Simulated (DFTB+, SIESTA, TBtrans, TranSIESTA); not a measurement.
## Transport through benzoquinonedithiolate between two C chains (relaxed at zero bias, lead layers held)

Aim: how much does the transmission of benzoquinonedithiolate between two C chains (relaxed at zero bias, lead layers held) hang on the level of theory, and what does each level cost? The current runs along the third cell vector; the first and last atoms are layers of the leads.

Program: SIESTA 5.4.2, TranSIESTA 5.4.2, TBtrans 5.4.2, DFTB+ 25.1 with libNEGF and DFTB+ 25.1. Level of theory: PBE, numerical atomic orbitals (DZP), PseudoDojo norm-conserving files converted to PSML; other levels are named step by step, in the first sound run; inputs show where later runs differ. Results are calculated unless marked as measured.

**1. Set-up**

The cell holds 28 atoms: 22 C, 2 S, 2 H and 2 O. Cell: a = 11.724 Å, b = 9.000 Å, c = 28.250 Å, α = 90.0°, β = 90.0°, γ = 90.0°. Regions: left electrode layer, 6 atoms (6 C); scattering region, 16 atoms (10 C, 2 S, 2 H and 2 O); right electrode layer, 6 atoms (6 C). Vacuum lies along a and b. The structure's axis is c.

**2. Relaxing the channel**

Contact distances set the coupling to the leads, so they are relaxed before any transport step; the lead layers are held so that they stay copies of the electrode cell.

Input file RELAX.fdf:

```
SystemLabel RELAX
NumberOfAtoms 28
NumberOfSpecies 4
%block ChemicalSpeciesLabel
  1 6 C
  2 16 S
  3 1 H
  4 8 O
%endblock ChemicalSpeciesLabel
LatticeConstant 1.0 Ang
%block LatticeVectors
  11.724386 0.000000 0.000000
  0.000000 9.000000 0.000000
  0.000000 0.000000 28.249898
%endblock LatticeVectors
AtomicCoordinatesFormat Ang
%block AtomicCoordinatesAndAtomicSpecies
  5.862193 4.500000 0.640000 1
  5.862193 4.500000 1.920000 1
  5.862193 4.500000 3.200000 1
  5.862193 4.500000 4.480000 1
  5.862193 4.500000 5.760000 1
  5.862193 4.500000 7.040000 1
  5.862193 4.500000 8.320000 1
  5.862193 4.500000 9.600000 1
  4.944187 4.499994 11.089887 2
  7.579634 4.499994 12.298289 3
  5.493611 4.499993 12.733196 1
  6.793086 4.499993 13.044604 1
  3.250001 4.499995 13.592814 4
  4.456688 4.499994 13.806409 1
  7.267700 4.499995 14.443489 1
  8.474386 4.499994 14.657084 4
  4.931302 4.499995 15.205293 1
  6.230776 4.499997 15.516702 1
  4.144754 4.499996 15.951609 3
  6.780200 4.500001 17.160011 2
  5.862193 4.500000 18.649898 1
  5.862193 4.500000 19.929898 1
  5.862193 4.500000 21.209898 1
  5.862193 4.500000 22.489898 1
  5.862193 4.500000 23.769898 1
  5.862193 4.500000 25.049898 1
  5.862193 4.500000 26.329898 1
  5.862193 4.500000 27.609898 1
%endblock AtomicCoordinatesAndAtomicSpecies
XC.Functional GGA
XC.Authors PBE
PAO.BasisSize DZP
PAO.EnergyShift 0.01 Ry
PAO.SplitNorm 0.15
Mesh.Cutoff 300 Ry
ElectronicTemperature 800 K
Spin non-polarized
MaxSCFIterations 100
SCF.MustConverge false
SCF.DM.Tolerance 0.0002
SCF.H.Tolerance 0.002 eV
SCF.Mixer.Method Pulay
SCF.Mixer.Weight 0.1
SCF.Mixer.History 10
WriteMullikenPop 1
%block kgrid.MonkhorstPack
  1 0 0 0.0
  0 1 0 0.0
  0 0 4 0.0
%endblock kgrid.MonkhorstPack
MD.TypeOfRun Broyden
MD.Steps 40
MD.MaxForceTol 0.05 eV/Ang
MD.MaxDispl 0.15 Ang
Geometry.Must.Converge false
WriteForces true
WriteMDXmol true
%block Geometry.Constraints
  atom [1 -- 6]
  atom [23 -- 28]
%endblock Geometry.Constraints
```

Launch:

```sh
OMP_NUM_THREADS=1 mpirun -n 2 siesta RELAX.fdf > relax.out
```

Output:

```text
[set-up: chosen lines alone; mixer, timer, moment and ruler lines and repeats of a warning are left out throughout]
                           *  WELCOME TO SIESTA  *
reinit: Reading from file RELAX.fdf
reinit: System Label: RELAX
%block PAO.Basis                 # Define Basis set
# WARNING: This information might be incomplete!
C                     2                    # Species label, number of l-shells
 n=2   0   2                         # n, l, Nzeta
   4.484      3.048
   1.000      1.000
 n=2   1   2 P   1                   # n, l, Nzeta, Polarization, NzetaPol
   5.436      3.692
   1.000      1.000
S                     2                    # Species label, number of l-shells
 n=3   0   2                         # n, l, Nzeta
   4.449      3.085
   1.000      1.000
 n=3   1   2 P   1                   # n, l, Nzeta, Polarization, NzetaPol
   5.501      3.851
   1.000      1.000
H                     1                    # Species label, number of l-shells
 n=1   0   2 P   1                   # n, l, Nzeta, Polarization, NzetaPol
   5.233      3.529
   1.000      1.000
O                     2                    # Species label, number of l-shells
 n=2   0   2                         # n, l, Nzeta
   3.532      2.299
   1.000      1.000
 n=2   1   2 P   1                   # n, l, Nzeta, Polarization, NzetaPol
   4.300      2.782
   1.000      1.000
%endblock PAO.Basis
siesta: System type = chain
initatomlists: Number of atoms, orbitals, and projectors:     28   348   248
redata: Spin configuration                          = none
redata: Mesh Cutoff                                 =   300.0000 Ry
redata: Max. number of SCF Iter                     =      100
Total number of electrons:   114.000000
siesta: k-grid: Number of k-points = 3
  [ 1 -- 6 ]
  [ 23 -- 28 ]
                        Begin Broyden opt. move =      0
Attempting to read DM from file... Failed...
InitMesh: MESH = 128 x 96 x 300 = 3686400
InitMesh: Mesh cutoff (required, used) =   300.000   311.681 Ry
[...]
iscf     Eharris(eV)        E_KS(eV)     FreeEng(eV)     dDmax    Ef(eV) dHmax(eV)
   scf:    1    -5075.605828    -5087.111949    -5087.147576  1.933668 -5.794311 11.069365
   scf:    2    -5103.544545    -5098.428181    -5098.443003  0.161514 -5.694516  5.331568
   scf:    3    -5102.454743    -5100.653453    -5100.665092  0.053358 -5.517389  3.233187
   scf:    4    -5102.913658    -5102.265869    -5102.276121  0.063468 -5.129105  1.531796
   scf:    5    -5102.684893    -5102.557487    -5102.571471  0.039684 -4.773784  0.968918
   scf:    6    -5102.675333    -5102.630641    -5102.645225  0.011658 -4.760505  0.363345
   scf:    7    -5102.664452    -5102.650811    -5102.665330  0.005204 -4.724755  0.148334
   scf:    8    -5102.657797    -5102.654830    -5102.669238  0.001946 -4.716962  0.076602
   scf:    9    -5102.656678    -5102.656057    -5102.670445  0.002405 -4.719820  0.040895
   scf:   10    -5102.656306    -5102.656272    -5102.670711  0.001079 -4.723880  0.030498
   scf:   11    -5102.656537    -5102.656434    -5102.670812  0.000797 -4.725138  0.015842
   scf:   12    -5102.656418    -5102.656428    -5102.670828  0.000301 -4.726403  0.008516
[... 110 or more further cycles, with the geometry moves between them ...]
   scf:    1    -5104.265866    -5104.277599    -5104.291393  0.003898 -4.721441  0.145209
   scf:    2    -5103.980310    -5104.180985    -5104.199476  0.018732 -4.741251  1.063401
   scf:    3    -5104.291258    -5104.278576    -5104.292762  0.016690 -4.723038  0.021665
   scf:    4    -5104.278509    -5104.278553    -5104.292801  0.000452 -4.723112  0.005911
   scf:    5    -5104.278562    -5104.278558    -5104.292806  0.000076 -4.722974  0.002016
   scf:    6    -5104.278553    -5104.278556    -5104.292808  0.000056 -4.722881  0.001573
SCF Convergence by DM+H criterion
max |DM_out - DM_in|         :     0.0000555280
max |H_out - H_in|      (eV) :     0.0015730572
SCF cycle converged after 6 iterations
[...]
siesta: E_KS(eV) =            -5104.2786
[...]
Max    0.107817    constrained
[...]
Begin Broyden opt. move =     16
[...]
InitMesh: MESH = 128 x 96 x 300 = 3686400
InitMesh: Mesh cutoff (required, used) =   300.000   311.681 Ry
[...]
iscf     Eharris(eV)        E_KS(eV)     FreeEng(eV)     dDmax    Ef(eV) dHmax(eV)
   scf:    1    -5104.277645    -5104.278542    -5104.293364  0.003219 -4.725458  0.058874
   scf:    2    -5104.245690    -5104.268898    -5104.281848  0.006899 -4.716932  0.377735
   scf:    3    -5104.278810    -5104.279130    -5104.293657  0.005934 -4.724138  0.009296
   scf:    4    -5104.279184    -5104.279158    -5104.293665  0.000095 -4.724063  0.006196
   scf:    5    -5104.279186    -5104.279173    -5104.293668  0.000083 -4.724032  0.003125
   scf:    6    -5104.279187    -5104.279180    -5104.293670  0.000080 -4.724035  0.000892
SCF Convergence by DM+H criterion
max |DM_out - DM_in|         :     0.0000797554
max |H_out - H_in|      (eV) :     0.0008924226
SCF cycle converged after 6 iterations
[...]
siesta: E_KS(eV) =            -5104.2792
[...]
Max    0.039654    constrained
[...]
outcoor: Relaxed atomic coordinates (Ang):
[...]
siesta: Final energy (eV):
siesta:  Band Struct. =   -1484.548400
siesta:       Kinetic =    3231.027646
siesta:       Hartree =    8165.695536
siesta:         Edftu =       0.000000
siesta:       Eso     =       0.000000
siesta:    Ext. field =       0.000000
siesta:         Exch. =   -1535.937448
siesta:         Corr. =    -136.102985
siesta:     Bulk bias =       0.000000
siesta:   Exch.-corr. =   -1672.040432
siesta:  Ion-electron =  -19240.548417
siesta:       Ion-ion =    4411.586487
siesta:       Ekinion =       0.000000
siesta: D3 dispersion =       0.000000
siesta:         Total =   -5104.279180
siesta:         Fermi =      -4.724035
siesta: Atomic forces (eV/Ang):
siesta:      1   -0.000808   -0.000000    2.091138
siesta:      2   -0.000464   -0.000000   -2.172727
siesta:      3   -0.002710    0.000000    2.364360
siesta:      4    0.040029    0.000001   -2.716186
siesta:      5    0.019594    0.000000    3.325943
siesta:      6   -0.080758   -0.000003    1.450964
siesta:      7   -0.010701   -0.000000   -0.004033
siesta:      8   -0.004302    0.000001   -0.017214
siesta:      9   -0.013499    0.000001   -0.020866
siesta:     10    0.031971    0.000001    0.039629
siesta:     11    0.016143    0.000001   -0.008824
siesta:     12   -0.037383    0.000001    0.005914
siesta:     13    0.005893    0.000001   -0.007227
siesta:     14    0.006683    0.000001   -0.001462
siesta:     15   -0.008034    0.000000    0.000702
siesta:     16   -0.004518    0.000001    0.007613
siesta:     17    0.037132    0.000001   -0.006044
siesta:     18   -0.015798    0.000001    0.009493
siesta:     19   -0.031961    0.000000   -0.039654
siesta:     20    0.012709   -0.000001    0.021578
siesta:     21    0.005469   -0.000000    0.010620
siesta:     22    0.010104   -0.000001    0.010904
siesta:     23    0.080830   -0.000000   -1.451963
siesta:     24   -0.019577    0.000000   -3.326268
siesta:     25   -0.040030    0.000000    2.716542
siesta:     26    0.002709    0.000000   -2.364350
siesta:     27    0.000464   -0.000000    2.172685
siesta:     28    0.000808    0.000000   -2.091268
siesta: ----------------------------------------
siesta:    Tot   -0.000006    0.000004   -0.000003
[...]
WARNING: BASIS_ENTHALPY and BASIS_HARRIS_ENTHALPY files are deprecated. They will be removed in future releases.
[...]
Mulliken Atomic Populations:
Atom #   charge [q] valence [e]  Species
     1    -0.001527    4.001527  C
     2    -0.001517    4.001517  C
     3    -0.005044    4.005044  C
     4    -0.007233    4.007233  C
     5    -0.018251    4.018251  C
     6    -0.017394    4.017394  C
     7    -0.008261    4.008261  C
     8    -0.055426    4.055426  C
     9     0.178577    5.821423  S
    10    -0.209285    1.209285  H
    11     0.073058    3.926942  C
    12     0.198867    3.801133  C
    13     0.007703    5.992297  O
    14    -0.134258    4.134258  C
    15    -0.134276    4.134276  C
    16     0.007720    5.992280  O
    17     0.198862    3.801138  C
    18     0.073054    3.926946  C
    19    -0.209285    1.209285  H
    20     0.178568    5.821432  S
    21    -0.055438    4.055438  C
    22    -0.008244    4.008244  C
    23    -0.017401    4.017401  C
    24    -0.018269    4.018269  C
    25    -0.007217    4.007217  C
    26    -0.005044    4.005044  C
    27    -0.001509    4.001509  C
    28    -0.001530    4.001530  C
--------------------
 Total    -0.000000
[...]
Job completed
Job completed
```

Run time: 6.4 min. Hardware: 2 MPI ranks of Intel Xeon Platinum 8375C at 2.90GHz (Ice Lake), shared host; peak memory 0.97 GiB.

Step by step:

| step | energy less that of the first step (eV) |
| --- | --- |
| 1 | 0.0000 |
| 2 | -0.8500 |
| 3 | -1.0052 |
| 4 | -1.2457 |
| 5 | -1.3414 |
| 6 | -1.3875 |
| 7 | -1.4083 |
| 8 | -1.4656 |
| 9 | -1.4847 |
| 10 | -1.5102 |
| 11 | -1.5718 |
| 12 | -1.5931 |
| 13 | -1.6084 |
| 14 | -1.6157 |
| 15 | -1.6209 |
| 16 | -1.6222 |

The atoms that moved most (Å):

| atom | dx | dy | dz | length |
| --- | --- | --- | --- | --- |
| S20 | 0.246 | 0.000 | 0.009 | 0.246 |
| S9 | -0.246 | 0.000 | -0.009 | 0.246 |
| C8 | -0.204 | 0.000 | 0.083 | 0.220 |
| C21 | 0.204 | 0.000 | -0.083 | 0.220 |
| O13 | 0.023 | 0.000 | -0.200 | 0.202 |
| O16 | -0.023 | 0.000 | 0.200 | 0.202 |
| H19 | -0.139 | 0.000 | -0.046 | 0.146 |
| H10 | 0.139 | 0.000 | 0.046 | 0.146 |

The relaxed structure:

```xyz
28
Lattice="11.7244 0.0000 0.0000 0.0000 9.0000 0.0000 0.0000 0.0000 28.2499" Properties=species:S:1:pos:R:3
C     5.8622    4.5000    0.6400
C     5.8622    4.5000    1.9200
C     5.8622    4.5000    3.2000
C     5.8622    4.5000    4.4800
C     5.8622    4.5000    5.7600
C     5.8622    4.5000    7.0400
C     5.7489    4.5000    8.3965
C     5.6585    4.5000    9.6833
S     4.6980    4.5000   11.0804
H     7.7188    4.5000   12.3439
C     5.5544    4.5000   12.6725
C     6.8750    4.5000   13.0642
O     3.2728    4.5000   13.3926
C     4.4654    4.5000   13.7409
C     7.2589    4.5000   14.5090
O     8.4516    4.5000   14.8573
C     4.8494    4.5000   15.1857
C     6.1699    4.5000   15.5773
H     4.0056    4.5000   15.9060
S     7.0264    4.5000   17.1695
C     6.0659    4.5000   18.5667
C     5.9755    4.5000   19.8533
C     5.8622    4.5000   21.2099
C     5.8622    4.5000   22.4899
C     5.8622    4.5000   23.7699
C     5.8622    4.5000   25.0499
C     5.8622    4.5000   26.3299
C     5.8622    4.5000   27.6099
```

Numbers from this step:

```
free energy                            : -5104.2937 eV
Fermi energy                           : -4.724 eV
orbitals                               : 348
largest force component on a free atom : 0.03965 eV/Å
geometry steps                         : 17
```

The path lists 16 of the run's 17 geometries; the energy of the last one is missing from the table. From the first geometry to the last the energy changes by -1.62 eV.

**3. The electrode**

This step: PBE, numerical atomic orbitals (DZP), PseudoDojo norm-conserving files converted to PSML; periodic bulk run (SIESTA 5.4.2).

System of this step: principal layer of the lead. The cell holds 6 atoms: 6 C. Cell: a = 11.724 Å, b = 9.000 Å, c = 7.680 Å, α = 90.0°, β = 90.0°, γ = 90.0°. Vacuum lies along a and b. The structure's axis is c.

First the electrode alone: a periodic run of one principal layer, saved for the self-energies. Its Fermi level is the reference for all that follows.

Input file ELEC.fdf:

```
SystemLabel ELEC
NumberOfAtoms 6
NumberOfSpecies 4
%block ChemicalSpeciesLabel
  1 6 C
  2 16 S
  3 1 H
  4 8 O
%endblock ChemicalSpeciesLabel
LatticeConstant 1.0 Ang
%block LatticeVectors
  11.724386 0.000000 0.000000
  0.000000 9.000000 0.000000
  0.000000 0.000000 7.680000
%endblock LatticeVectors
AtomicCoordinatesFormat Ang
%block AtomicCoordinatesAndAtomicSpecies
  5.862193 4.500000 0.640000 1
  5.862193 4.500000 1.920000 1
  5.862193 4.500000 3.200000 1
  5.862193 4.500000 4.480000 1
  5.862193 4.500000 5.760000 1
  5.862193 4.500000 7.040000 1
%endblock AtomicCoordinatesAndAtomicSpecies
XC.Functional GGA
XC.Authors PBE
PAO.BasisSize DZP
PAO.EnergyShift 0.01 Ry
PAO.SplitNorm 0.15
Mesh.Cutoff 300 Ry
ElectronicTemperature 300 K
Spin non-polarized
MaxSCFIterations 200
SCF.MustConverge true
SCF.DM.Tolerance 0.0001
SCF.H.Tolerance 0.001 eV
SCF.Mixer.Method Pulay
SCF.Mixer.Weight 0.1
SCF.Mixer.History 10
WriteMullikenPop 1
%block kgrid.MonkhorstPack
  1 0 0 0.0
  0 1 0 0.0
  0 0 40 0.0
%endblock kgrid.MonkhorstPack
Diag.ParallelOverK true
TS.HS.Save true
TS.DE.Save true
```

Launch:

```sh
OMP_NUM_THREADS=1 mpirun -n 2 siesta ELEC.fdf > dzp.lead.out
```

Output:

```text
[set-up: chosen lines alone; mixer, timer, moment and ruler lines and repeats of a warning are left out throughout]
                           *  WELCOME TO SIESTA  *
reinit: Reading from file ELEC.fdf
reinit: System Label: ELEC
%block PAO.Basis                 # Define Basis set
# WARNING: This information might be incomplete!
C                     2                    # Species label, number of l-shells
 n=2   0   2                         # n, l, Nzeta
   4.484      3.048
   1.000      1.000
 n=2   1   2 P   1                   # n, l, Nzeta, Polarization, NzetaPol
   5.436      3.692
   1.000      1.000
S                     2                    # Species label, number of l-shells
 n=3   0   2                         # n, l, Nzeta
   4.449      3.085
   1.000      1.000
 n=3   1   2 P   1                   # n, l, Nzeta, Polarization, NzetaPol
   5.501      3.851
   1.000      1.000
H                     1                    # Species label, number of l-shells
 n=1   0   2 P   1                   # n, l, Nzeta, Polarization, NzetaPol
   5.233      3.529
   1.000      1.000
O                     2                    # Species label, number of l-shells
 n=2   0   2                         # n, l, Nzeta
   3.532      2.299
   1.000      1.000
 n=2   1   2 P   1                   # n, l, Nzeta, Polarization, NzetaPol
   4.300      2.782
   1.000      1.000
%endblock PAO.Basis
siesta: System type = chain
initatomlists: Number of atoms, orbitals, and projectors:      6    78    48
redata: Spin configuration                          = none
redata: Mesh Cutoff                                 =   300.0000 Ry
redata: Max. number of SCF Iter                     =      200
Total number of electrons:    24.000000
siesta: k-grid: Number of k-points = 21
Attempting to read DM from file... Failed...
InitMesh: MESH = 128 x 96 x 90 = 1105920
InitMesh: Mesh cutoff (required, used) =   300.000   314.456 Ry
[...]
iscf     Eharris(eV)        E_KS(eV)     FreeEng(eV)     dDmax    Ef(eV) dHmax(eV)
   scf:    1     -981.217941     -973.692927     -973.696613  1.930648 -6.345018  3.828772
   scf:    2     -973.998073     -973.847556     -973.851241  0.010754 -6.101931  3.254113
   scf:    3     -974.535135     -974.262889     -974.266570  0.067552 -4.762074  0.082349
   scf:    4     -974.116346     -974.200723     -974.204406  0.031241 -5.417875  1.286861
   scf:    5     -974.304665     -974.263316     -974.266997  0.028358 -4.838694  0.020254
   scf:    6     -974.263330     -974.263323     -974.267004  0.000131 -4.834779  0.012951
mix: Pulay -- inversion failed, > SVD [rank/size] 2 / 5
   scf:    7     -974.263333     -974.263330     -974.267010  0.000302 -4.828849  0.000165
   scf:    8     -974.263330     -974.263330     -974.267010  0.000005 -4.828902  0.000091
SCF Convergence by DM+H criterion
max |DM_out - DM_in|         :     0.0000045901
max |H_out - H_in|      (eV) :     0.0000909167
SCF cycle converged after 8 iterations
[...]
siesta: E_KS(eV) =             -974.2633
[...]
Max    0.000000    constrained
[...]
siesta: Final energy (eV):
siesta:  Band Struct. =    -314.451353
siesta:       Kinetic =     656.708280
siesta:       Hartree =    1442.178718
siesta:         Edftu =       0.000000
siesta:       Eso     =       0.000000
siesta:    Ext. field =       0.000000
siesta:         Exch. =    -314.772187
siesta:         Corr. =     -28.551474
siesta:     Bulk bias =       0.000000
siesta:   Exch.-corr. =    -343.323661
siesta:  Ion-electron =   -3481.957349
siesta:       Ion-ion =     752.130682
siesta:       Ekinion =       0.000000
siesta: D3 dispersion =       0.000000
siesta:         Total =    -974.263330
siesta:         Fermi =      -4.828902
[...]
WARNING: BASIS_ENTHALPY and BASIS_HARRIS_ENTHALPY files are deprecated. They will be removed in future releases.
[...]
Mulliken Atomic Populations:
Atom #   charge [q] valence [e]  Species
     1    -0.000000    4.000000  C
     2     0.000000    4.000000  C
     3    -0.000000    4.000000  C
     4     0.000000    4.000000  C
     5    -0.000000    4.000000  C
     6     0.000000    4.000000  C
--------------------
 Total     0.000000
[...]
Job completed
Job completed
```

Elapsed: 8.2 s, on 2 MPI ranks; peak memory 0.5 GiB.

Numbers from this step:

```yaml
free_energy: -974.2670 eV
fermi_energy: -4.829 eV
orbitals: 78
largest_coupling_past_the_next_principal_layer: 0 eV
```

SIESTA lists orbital radii in bohr. The longest on the lead's atoms, 5.44 bohr, is 2.88 Å, so two such orbitals overlap up to 5.75 Å; the nearest atoms of layers two apart are 8.96 Å apart. The projectors of the pseudopotentials let the Hamiltonian reach a little farther than the overlap.

The open system couples each principal layer to its neighbours alone. The stored Hamiltonian has no element past the next layer.

[end of part 1 of 5]

[Logs are printed without paths, hosts, clocks, repeated set-up lines and the standing remarks that a program may print on its own settings, such as how far it seeks lower states.]

[Hosts, paths, dates, database ids (printed as entryN), source tags and the programs' standing remarks are cut or masked in the printed files.]

[The hand estimate by Mott's formula is printed only where it lies within 25 % of the full integral.]
